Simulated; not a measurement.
# Simulated STM of Ni(100)-(2x1)-Se, hollow site, part 2 of 3

What would an STM show on Ni(100)-(2x1)-Se, hollow site at several biases?

Plane-wave DFT, PBE-D3(BJ), built-in PAW (the session's first sound run).

So far, work function, upper face (eV): step 2 (relaxing the slab) 4.26.

## Step 3: Band densities for the images

This step: plane-wave DFT, PBE-D3(BJ), built-in PAW; Tersoff-Hamann images.

In the Tersoff-Hamann model the current follows the density of the states between the Fermi level and the bias, at the tip's place. That density is a faint tail, so the mesh is dense, empty bands are added and converged tightly, and narrow windows give the spectrum.

Contents of input.yaml:

```yaml
crystal:
  lattice:
    - [4.9780317396, 0.0, 0.0]
    - [0.0, 2.4890158698, 0.0]
    - [0.0, 0.0, 24.0390179078]
  atoms:
    - { symbol: Ni, position: [0.25, 0.5, 0.3535918161], spin: 0.7 }
    - { symbol: Ni, position: [0.75, 0.5, 0.3535918161], spin: 0.7 }
    - { symbol: Ni, position: [0.0, 0.0, 0.4268061216], spin: 0.7 }
    - { symbol: Ni, position: [0.5, 0.0, 0.4268061216], spin: 0.7 }
    - { symbol: Ni, position: [0.25, 0.5, 0.4980824861], spin: 0.7 }
    - { symbol: Ni, position: [0.75, 0.5, 0.4993211649], spin: 0.7 }
    - { symbol: Ni, position: [-0.0067588745, 0.0, 0.5713565569], spin: 0.7 }
    - { symbol: Ni, position: [0.5067588745, 0.0, 0.5713565569], spin: 0.7 }
    - { symbol: Se, position: [0.25, 0.5, 0.6379966402] }
magnetization:
  spin_polarized: true
kpoints:
  mp_grid: { grid: [12, 24, 1] }
hamiltonian:
  xc: pbe
  dispersion: d3bj
scf:
  occupations: { method: fermi_dirac, width: 0.05 }
  convergence: { dr2_threshold: 1.0e-09 }
  n_extra_bands: 20
efield:
  axis: 3
  dipole_correction: true
  ramp_position: 0.97
  ramp_width: 0.06
output:
  band_densities:
    - { e_range: [-0.2, 0] }
    - { e_range: [-0.7, 0] }
    - { e_range: [-1.5, 0] }
    - { e_range: [0, 0.2] }
    - { e_range: [0, 0.7] }
    - { e_range: [0, 1.5] }
    - { e_range: [-2.0, -1.8] }
    - { e_range: [-1.8, -1.6] }
    - { e_range: [-1.6, -1.4] }
    - { e_range: [-1.4, -1.2] }
    - { e_range: [-1.2, -1.0] }
    - { e_range: [-1.0, -0.8] }
    - { e_range: [-0.8, -0.6] }
    - { e_range: [-0.6, -0.4] }
    - { e_range: [-0.4, -0.2] }
    - { e_range: [0.2, 0.4] }
    - { e_range: [0.4, 0.6] }
    - { e_range: [0.6, 0.8] }
    - { e_range: [0.8, 1.0] }
    - { e_range: [1.0, 1.2] }
    - { e_range: [1.2, 1.4] }
    - { e_range: [1.4, 1.6] }
    - { e_range: [1.6, 1.8] }
    - { e_range: [1.8, 2.0] }
  band_residual_tolerance: 0.0001
  dos: { projected: true, e_range: [-5, 4] }
  write_potential: true
  write_density: true
  volumetric_format: npy
```

Started as:

```console
dft run input.yaml --threads 4 --pin off --max-ram 6144MiB --backend cpu --events-out ev --progress --plain --runs-dir out
```

Numbers of over 12 decimals in the logs are rounded to 6 here.

Output:

```text
[...]
Crystal: 9 atoms, lattice volume = 297.853 Å³
Basis set: ecut = 420 eV, 5829 PW (Γ)
Bands: 100, of which v1, the nominal top of the filled ones, is band 80 counted from 1 (79 counted from 0)
Symmetry: 4 space group operations
k-points: 91 of 288
[...]
Starting moments: Σ|m| = 5.6 μB on 8 of 9 sites
[...]
SCF iter   1: F=—  HF=-52179.380295 eV  |F-HF|=—  |Δ(HF+E_count)|=         —  Δρ=2.38e-2 (↑2.08e-2 ↓2.38e-2)  dr2=1.74e1  dr2_m=7.51e-1  M=5.652 μB ∫|m|=5.953 μB  β_m=1.00  ethr=3.10e-3  p=0.000 e·Å  D=3.16e-7 V/Å  ΔV_dip=-0.00 eV  dr2_dipole=2.12e0  V_vac-E_F(+/−)=6.88/6.88 eV  ⟨swp⟩=10.0  Hψ=92164  notcnv=0  defer=831
[...]
SCF iter  18: F=-52187.884061 eV  HF=-52187.884061 eV  |F-HF|=5.82e-11  |Δ(HF+E_count)|=  4.00e-10  Δρ=3.18e-7 (↑1.77e-7 ↓3.18e-7)  dr2=4.60e-10  dr2_m=3.06e-11  M=4.772 μB ∫|m|=5.431 μB  ethr=1.00e-12  p=0.045 e·Å  D=2.71e-2 V/Å  ΔV_dip=-0.65 eV  dr2_dipole=3.35e-11  V_vac-E_F(+/−)=4.25/4.91 eV  ⟨swp⟩=15.6  Hψ=84377  notcnv=0
SCF 1 converged in 18 iterations: F = -52187.884061 eV  dr2 = 4.60e-10
[...]
SCF converged after 18 iterations
Magnetization: 4.7724 μB (82.3862 up, 77.6138 down)
Absolute magnetization: 5.4344 μB (∫|ρ↑−ρ↓|, with the PAW one-centre terms)
[...]
Per-site moments (μB) at R_I (Å): [(0.777923, 1.026719), (0.761497, 1.026719), (0.700659, 1.013222), (0.700659, 1.013222), (0.730122, 1.013222), (0.593934, 1.011562), (0.377373, 0.989034), (0.377373, 0.989034), (0.023884, 0.989034)]
Free energy (F): -52187.884061 eV
[...]
Internal energy: -52187.773961 eV  (E = F + TS)
E sigma→0 (E₀):  -52187.829011 eV
Entropy (-TS):   -0.110099 eV (-12.233 meV/atom)
Fermi energy:    3.203488 eV
Dipole field:    D = 0.027151 V/Å  (p = 0.044692 e·Å, saw-weighted, corrected)
Work function:   Φ+ = 4.2534 eV   Φ− = 4.9061 eV
[...]
--- Band table (eV; the first three rows and the last of 182) ---
  k-point 0 ↑: bands = [... 76 lower, 2.4764, 2.4767, 2.5578, 2.5823, 2.6097, 2.6724, 2.6911, 3.3628, ... 16 higher]
  k-point 1 ↑: bands = [... 76 lower, 2.4696, 2.5287, 2.5429, 2.5811, 2.6385, 2.6655, 2.7403, 3.4800, ... 16 higher]
  k-point 2 ↑: bands = [... 76 lower, 2.4065, 2.4904, 2.4937, 2.5997, 2.6642, 2.8150, 2.8290, 3.7596, ... 16 higher]
  k-point 90 ↓: bands = [... 76 lower, 3.3574, 3.4532, 3.4851, 3.7261, 4.0715, 5.3929, 5.3980, 5.7111, ... 16 higher]
--- Band densities, each state counted as filled ---
  window                                       electrons  max residual (eV)  cut levels
  e_range: [-0.2, 0]                 0.600694 + 2.083333             4.5e-6           0
  e_range: [-0.7, 0]                 4.909722 + 7.899306             4.5e-6           0
  e_range: [-1.5, 0]               15.475694 + 16.305556             4.5e-6           0
  e_range: [0, 0.2]                  0.368056 + 2.434028             9.5e-6           0
  e_range: [0, 0.7]                  1.208333 + 5.395833             4.6e-5           0
  e_range: [0, 1.5]                  2.243056 + 6.677083             4.7e-5           0
  e_range: [-2, -1.8]                2.000000 + 1.736111             2.9e-6           0
  e_range: [-1.8, -1.6]              2.086806 + 2.375000             2.8e-6           0
  e_range: [-1.6, -1.4]              1.954861 + 2.430556             2.8e-6           0
  e_range: [-1.4, -1.2]              2.746528 + 1.628472             2.8e-6           0
  e_range: [-1.2, -1]                2.468750 + 2.218750             2.7e-6           0
  e_range: [-1, -0.8]                2.722222 + 2.322917             2.9e-6           0
  e_range: [-0.8, -0.6]              3.479167 + 2.184028             2.9e-6           0
  e_range: [-0.6, -0.4]              1.805556 + 2.312500             2.9e-6           0
  e_range: [-0.4, -0.2]              0.565972 + 2.482639             2.9e-6           0
  e_range: [0.2, 0.4]                0.385417 + 2.027778             9.8e-6           0
  e_range: [0.4, 0.6]                0.302083 + 0.677083             4.6e-5           0
  e_range: [0.6, 0.8]                0.284722 + 0.451389             4.1e-5           0
  e_range: [0.8, 1]                  0.250000 + 0.430556             4.1e-5           0
  e_range: [1, 1.2]                  0.225694 + 0.250000             4.7e-5           0
  e_range: [1.2, 1.4]                0.270833 + 0.281250             4.5e-5           0
  e_range: [1.4, 1.6]                0.288194 + 0.295139             3.4e-5           0
  e_range: [1.6, 1.8]                0.291667 + 0.340278             3.5e-5           0
  e_range: [1.8, 2]                  0.298611 + 0.270833             3.3e-5           0
```

It took 8 min on 4 threads of Arm Neoverse V1, shared host; peak memory 4.9 GiB.

Reading the cycles: dr2 is the Hartree energy of the density residual (eV), the measure of convergence; HF is the Harris–Foulkes estimate of the energy, which meets the free energy F at convergence.

Numbers from this step:

| Property | Result |
| --- | --- |
| energy at zero smearing | -52187.8290 eV |
| total moment | 4.772 μB |
| work function, upper face | 4.253 eV |
| work function, lower face | 4.906 eV |
| dipole along the normal | 0.04469 e·Å |
| decay constant at -0.2 V | 1.205 Å⁻¹ |
| decay constant at -0.7 V | 1.228 Å⁻¹ |
| decay constant at -1.5 V | 1.258 Å⁻¹ |
| decay constant at +0.2 V | 1.177 Å⁻¹ |
| decay constant at +0.7 V | 1.163 Å⁻¹ |
| decay constant at +1.5 V | 1.096 Å⁻¹ |
| step between the vacuum levels | -0.6527 eV |

Tip height over the top atom over a1 and a2. Constant current at the density 1.718e-06 e/Å^3, sample bias +0.2 V.

Ten even steps from '_' (3.65 Å) to '@' (4.18 Å):
```
**##%%@@@@@@@@%%##**==::..____..::==
**##%%@@@@@@@@%%##**==::..____..::==
**##%%@@@@@@@@%%##**==::..____..::==
**##%%@@@@@@@@%%##**==--..____..--==
**##%%@@@@@@@@%%##**==--..____..--==
**##%%@@@@@@@@%%##**==--..____..--==
**##%%@@@@@@@@%%##**==--..____..--==
**##%%@@@@@@@@%%##**==--..____..--==
**##%%@@@@@@@@%%##**==--..____..--==
**##%%@@@@@@@@%%##**==--..____..--==
**##%%@@@@@@@@%%##**==--..____..--==
**##%%@@@@@@@@%%##**==--..____..--==
**##%%@@@@@@@@%%##**==--..____..--==
**##%%@@@@@@@@%%##**==--..____..--==
**##%%@@@@@@@@%%##**==::..____..::==
**##%%@@@@@@@@%%##**==::..____..::==
**##%%@@@@@@@@%%##**==::..____..::==
**##%%@@@@@@@@%%##**==::..____..::==
```
Columns: a1 from 0 to 0.944; rows upwards: a2 from 0 to 0.944.

Tip height over the top atom over a1 and a2. Constant current at the density 6.877e-06 e/Å^3, sample bias +0.7 V.

Ten even steps from '_' (3.62 Å) to '@' (4.19 Å):
```
**##%%@@@@@@@@%%##**==::..____..::==
**##%%@@@@@@@@%%##**==::..____..::==
**##%%@@@@@@@@%%##**==::..____..::==
**##%%@@@@@@@@%%##**==--..____..--==
**##%%@@@@@@@@%%##**==--..____..--==
**##%%@@@@@@@@%%##**++--..____..--++
**##%%@@@@@@@@%%##**++--..____..--++
**%%@@@@@@@@@@@@%%**++--..____..--++
**%%@@@@@@@@@@@@%%**++--..____..--++
**%%@@@@@@@@@@@@%%**++--..____..--++
**##%%@@@@@@@@%%##**++--..____..--++
**##%%@@@@@@@@%%##**++--..____..--++
**##%%@@@@@@@@%%##**==--..____..--==
**##%%@@@@@@@@%%##**==--..____..--==
**##%%@@@@@@@@%%##**==::..____..::==
**##%%@@@@@@@@%%##**==::..____..::==
**##%%@@@@@@@@%%##**==::..____..::==
**##%%@@@@@@@@%%##**==::..____..::==
```
Columns: a1 from 0 to 0.944; rows upwards: a2 from 0 to 0.944.

Tip height over the top atom over a1 and a2. Constant current at the density 3.568e-06 e/Å^3, sample bias -0.7 V.

Ten even steps from '_' (3.67 Å) to '@' (4.17 Å):
```
**##%%@@@@@@@@%%##**==::..____..::==
**##%%@@@@@@@@%%##**==::..____..::==
**##%%@@@@@@@@%%##**==::..____..::==
**##%%@@@@@@@@%%##**==::..____..::==
**##%%@@@@@@@@%%##**==::..____..::==
**##%%@@@@@@@@%%##**==::..____..::==
**##%%@@@@@@@@%%##**==::..____..::==
**##%%@@@@@@@@%%##**==::..____..::==
**##%%@@@@@@@@%%##**==::..____..::==
**##%%@@@@@@@@%%##**==::..____..::==
**##%%@@@@@@@@%%##**==::..____..::==
**##%%@@@@@@@@%%##**==::..____..::==
**##%%@@@@@@@@%%##**==::..____..::==
**##%%@@@@@@@@%%##**==::..____..::==
**##%%@@@@@@@@%%##**==::..____..::==
**##%%@@@@@@@@%%##**==::..____..::==
**##%%@@@@@@@@%%##**==::..____..::==
**##%%@@@@@@@@%%##**==::..____..::==
```
Columns: a1 from 0 to 0.944; rows upwards: a2 from 0 to 0.944.

Tip height over the top atom over a1 and a2. Constant current at the density 6.284e-06 e/Å^3, sample bias -1.5 V, tip polarisation 0.4 along the up spin.

Values in Å, 12 rows by 16 columns, each cell a mean:
```
3.99 4.07 4.13 4.17 4.18 4.16 4.13 4.07 3.97 3.86 3.75 3.66 3.62 3.66 3.76 3.88
3.99 4.07 4.13 4.17 4.18 4.17 4.13 4.07 3.97 3.87 3.75 3.66 3.62 3.67 3.76 3.88
4.00 4.08 4.14 4.17 4.18 4.17 4.13 4.07 3.98 3.87 3.76 3.66 3.63 3.67 3.77 3.88
4.00 4.08 4.14 4.17 4.18 4.17 4.13 4.07 3.98 3.87 3.76 3.67 3.63 3.67 3.77 3.88
4.00 4.08 4.14 4.17 4.18 4.17 4.13 4.07 3.98 3.88 3.76 3.67 3.63 3.67 3.77 3.89
4.00 4.08 4.14 4.17 4.18 4.17 4.14 4.08 3.98 3.88 3.76 3.67 3.63 3.68 3.77 3.89
4.00 4.08 4.14 4.17 4.18 4.17 4.14 4.08 3.98 3.88 3.76 3.67 3.63 3.68 3.77 3.89
4.00 4.08 4.14 4.17 4.18 4.17 4.13 4.07 3.98 3.87 3.76 3.67 3.63 3.67 3.77 3.89
4.00 4.08 4.14 4.17 4.18 4.17 4.13 4.07 3.98 3.87 3.76 3.66 3.63 3.67 3.77 3.88
3.99 4.08 4.13 4.17 4.18 4.17 4.13 4.07 3.97 3.87 3.75 3.66 3.62 3.67 3.77 3.88
3.99 4.07 4.13 4.17 4.18 4.16 4.13 4.07 3.97 3.87 3.75 3.66 3.62 3.66 3.76 3.88
3.99 4.07 4.13 4.17 4.18 4.16 4.13 4.07 3.97 3.86 3.75 3.66 3.62 3.66 3.76 3.88
```
Columns: a1 from 0 to 0.944; rows upwards: a2 from 0 to 0.944.

Density over a1 and a2. Constant height 4 Å over the top atom, sample bias -0.7 V, tip polarisation 0.4 along the up spin.

Values in units of 1e-6 e/Å³, 12 rows by 16 columns, each cell a mean:
```
3.8 4.6 5.2 5.7 5.8 5.6 5.2 4.5 3.7 3.0 2.5 2.1 2.0 2.1 2.5 3.1
3.8 4.6 5.2 5.7 5.8 5.6 5.2 4.5 3.7 3.0 2.5 2.1 2.0 2.1 2.5 3.1
3.9 4.6 5.2 5.7 5.8 5.7 5.2 4.5 3.7 3.0 2.5 2.1 2.0 2.1 2.5 3.1
3.9 4.6 5.3 5.7 5.8 5.7 5.2 4.6 3.7 3.0 2.5 2.1 2.0 2.1 2.5 3.1
3.9 4.6 5.3 5.7 5.8 5.7 5.2 4.6 3.7 3.0 2.5 2.1 2.0 2.2 2.5 3.1
3.9 4.6 5.3 5.7 5.8 5.7 5.2 4.6 3.7 3.0 2.5 2.1 2.0 2.2 2.5 3.1
3.9 4.6 5.3 5.7 5.8 5.7 5.2 4.6 3.7 3.0 2.5 2.1 2.0 2.2 2.5 3.1
3.9 4.6 5.3 5.7 5.8 5.7 5.2 4.6 3.7 3.0 2.5 2.1 2.0 2.2 2.5 3.1
3.9 4.6 5.3 5.7 5.8 5.7 5.2 4.5 3.7 3.0 2.5 2.1 2.0 2.1 2.5 3.1
3.9 4.6 5.2 5.7 5.8 5.6 5.2 4.5 3.7 3.0 2.5 2.1 2.0 2.1 2.5 3.1
3.8 4.6 5.2 5.7 5.8 5.6 5.2 4.5 3.7 3.0 2.5 2.1 2.0 2.1 2.5 3.1
3.8 4.6 5.2 5.7 5.8 5.6 5.2 4.5 3.7 3.0 2.4 2.1 2.0 2.1 2.5 3.1
```
Columns: a1 from 0 to 0.944; rows upwards: a2 from 0 to 0.944.

The local density of states 4 A over the top atom by energy, zero at the Fermi level; values in e/(Å³ eV):

```tsv
energy (eV)	mean over the cell	over Se (atom 9)	over Ni (atom 7)
-1.90	2.4e-6	4.6e-6	2.1e-6
-1.70	1.4e-6	2.6e-6	1.3e-6
-1.50	2.2e-6	4.1e-6	2.0e-6
-1.30	2.7e-6	5.3e-6	2.4e-6
-1.10	2.4e-6	4.5e-6	2.3e-6
-0.90	3.2e-6	5.7e-6	3.0e-6
-0.70	4.5e-6	8.3e-6	4.2e-6
-0.50	4.0e-6	6.1e-6	4.0e-6
-0.30	4.4e-6	6.7e-6	4.4e-6
-0.10	7.2e-6	1.1e-5	7.1e-6
0.10	8.6e-6	1.3e-5	8.3e-6
0.30	1.1e-5	1.8e-5	1.0e-5
0.50	8.3e-6	1.3e-5	7.8e-6
0.70	1.1e-5	1.9e-5	1.1e-5
0.90	1.3e-5	2.0e-5	1.2e-5
1.10	9.8e-6	1.5e-5	9.5e-6
1.30	2.0e-5	3.2e-5	1.9e-5
1.50	2.7e-5	4.1e-5	2.6e-5
1.70	3.7e-5	5.5e-5	3.6e-5
1.90	3.4e-5	4.9e-5	3.3e-5
```

Table of spin polarisation of the vacuum states at 4 A by energy, zero at the Fermi level:

```tsv
energy (eV)	mean over the cell	over Se (atom 9)	over Ni (atom 7)
-1.90	-0.399	-0.319	-0.462
-1.70	-0.188	-0.194	-0.176
-1.50	-0.0610	-0.0696	-0.0401
-1.30	0.491	0.489	0.515
-1.10	9.1e-4	-0.0343	0.0138
-0.90	-0.222	-0.243	-0.212
-0.70	-0.0544	-0.141	-0.0169
-0.50	0.223	0.133	0.236
-0.30	0.0398	-0.0203	0.0386
-0.10	0.355	0.390	0.340
0.10	0.0173	0.0686	-0.00462
0.30	-0.0579	0.0554	-0.0937
0.50	-0.205	-0.180	-0.214
0.70	-0.0258	-0.0691	0.00519
0.90	-0.117	-0.125	-0.120
1.10	-0.0960	-0.0854	-0.0993
1.30	0.331	0.361	0.333
1.50	0.0900	0.0547	0.0897
1.70	-0.190	-0.174	-0.191
1.90	0.120	0.0942	0.116
```

States from -0.7 to 0 eV. Table of planar mean of the window's density by height over the top atom:

```tsv
height over the top atom (Å)	planar mean of the window's density (e/Å³)
1.50	0.00180
1.75	9.6e-4
2.00	5.1e-4
2.25	2.7e-4
2.50	1.5e-4
2.75	7.8e-5
3.00	4.2e-5
3.25	2.3e-5
3.50	1.2e-5
3.75	6.6e-6
4.00	3.6e-6
4.25	1.9e-6
4.50	1.0e-6
4.75	5.7e-7
5.00	3.1e-7
5.25	1.7e-7
5.50	9.4e-8
5.75	5.2e-8
6.00	2.9e-8
6.25	1.6e-8
6.50	8.8e-9
6.75	4.9e-9
7.00	2.8e-9
```

Projected DOS per atom over height of the atomic layer and energy from the Fermi level. Layers: Ni2 Ni2 Ni2 Ni2 Se from below.

Ten even steps from '_' (0.08 states/eV) to '@' (3.97 states/eV), each cell a mean:
```
__________
__________
__________
__________
__________
__________
__________
__________
..........
======::..
**--====__
@@####%%__
@@++++##__
##++**##__
**====**__
++****++__
--======__
::==++--..
::==----..
..----....
__::::..::
____..__..
```
Columns: height of the atomic layer (Å) from 8.5 to 15.3; rows upwards: energy from the Fermi level (eV) from -4.97 to 3.92.

Spin density in the ca plane at fractional y = 0.500, with atoms of Ni and Se within 0.2 Å of it.

Ten even steps from '0' (0.0 e/Å³) to '9' (2.1 e/Å³), each cell a mean:
```
00000000000000000000000000000000000000000000
00000110000000010000000000000000000000000000
00000571000000163000000000000000000000000000
00000571000000163000000000000000000000000000
00000110000000010000000000000000000000000000
00000000000000000000000000000000000000000000
00000000000000000000000000000000000000000000
00000000000000000000000000000000000000000000
00000230000000132000000000000000000000000000
00000791000000395000000000000000000000000000
00000230000000132000000000000000000000000000
00000000000000000000000000000000000000000000
00000000000000000000000000000000000000000000
```
Columns run along c (16.0 Å, from fractional 0.27 to 0.94 of the cell), rows up along a (5.0 Å). Atoms in or near the plane, at fractional coordinates: Ni at (0.35, 0.25), Ni at (0.35, 0.75), Ni at (0.50, 0.25), Ni at (0.50, 0.75), Se at (0.64, 0.25).

Band density in the ca plane at fractional y = 0.500, with atoms of Ni and Se within 0.2 Å of it.

Ten steps, logarithmic in the rise over the least value, from '0' (-0.15 × 1e-1 Å⁻³) to '9' (8.90 × 1e-1 Å⁻³), each cell a mean:
```
22222222222222222222222222222222222222222222
22223453222222354222222222222222222222222222
22235896322223687422222222222222222222222222
22235896322223687422222222222222222222222222
22223553222222354222222222222222222222222222
22222222222222222222222222222222222222222222
22222222222222222222222222222222222222222222
22223332222222343222222233222222222222222222
22235775322223686422222322222222222222222222
22236997322224798422222201222222222222222222
22235775322223676422222322222222222222222222
22223332222222333222222233222222222222222222
22222222222222222222222222222222222222222222
```
Columns run along c (16.0 Å, from fractional 0.27 to 0.94 of the cell), rows up along a (5.0 Å). Atoms in or near the plane, at fractional coordinates: Ni at (0.35, 0.25), Ni at (0.35, 0.75), Ni at (0.50, 0.25), Ni at (0.50, 0.75), Se at (0.64, 0.25).

Band density in the ca plane at fractional y = 0.500, with atoms of Ni and Se within 0.2 Å of it.

Values in Å⁻³, 7 rows by 16 columns, each cell a mean:
```
0.0 0.1 0.1 0.0 0.0 0.1 0.0 0.0 0.0 0.0 0.0 0.0 0.0 0.0 0.0 0.0
0.0 0.5 2.1 0.0 0.0 1.7 0.3 0.0 0.0 0.0 0.0 0.0 0.0 0.0 0.0 0.0
0.0 0.1 0.3 0.0 0.0 0.3 0.1 0.0 0.0 0.0 0.0 0.0 0.0 0.0 0.0 0.0
0.0 0.0 0.0 0.0 0.0 0.0 0.0 0.0 0.0 0.0 0.0 0.0 0.0 0.0 0.0 0.0
0.0 0.3 0.9 0.0 0.0 0.9 0.1 0.0 0.0 0.0 0.0 0.0 0.0 0.0 0.0 0.0
0.0 0.4 1.5 0.0 0.0 1.5 0.2 0.0 0.0 0.0 0.0 0.0 0.0 0.0 0.0 0.0
0.0 0.0 0.0 0.0 0.0 0.0 0.0 0.0 0.0 0.0 0.0 0.0 0.0 0.0 0.0 0.0
```
Columns run along c (16.0 Å, from fractional 0.27 to 0.94 of the cell), rows up along a (5.0 Å). Atoms in or near the plane, at fractional coordinates: Ni at (0.35, 0.25), Ni at (0.35, 0.75), Ni at (0.50, 0.25), Ni at (0.50, 0.75), Se at (0.64, 0.25).

By hand: a state at energy E under a flat barrier decays with κ = 0.512 √(barrier in eV) Å⁻¹. For the window at +0.2 V the mean barrier is 4.25 − (+0.10) = 4.15 eV, so κ = 1.04 Å⁻¹ for states at the zone centre; the fit gives 1.18 Å⁻¹. It is larger, as for states with momentum along the surface, which decay faster.

Over the biases and setpoints the corrugation runs from 0.47 to 1.1 Å.

(Continued in part 3 of 3.)

[Logs are printed without paths, hosts, clocks, repeated set-up lines and the standing remarks that a program may print on its own settings, such as how far it seeks lower states.]

[Hosts, paths, dates, database ids (printed as entryN), source tags and the programs' standing remarks are cut or masked in the printed files.]
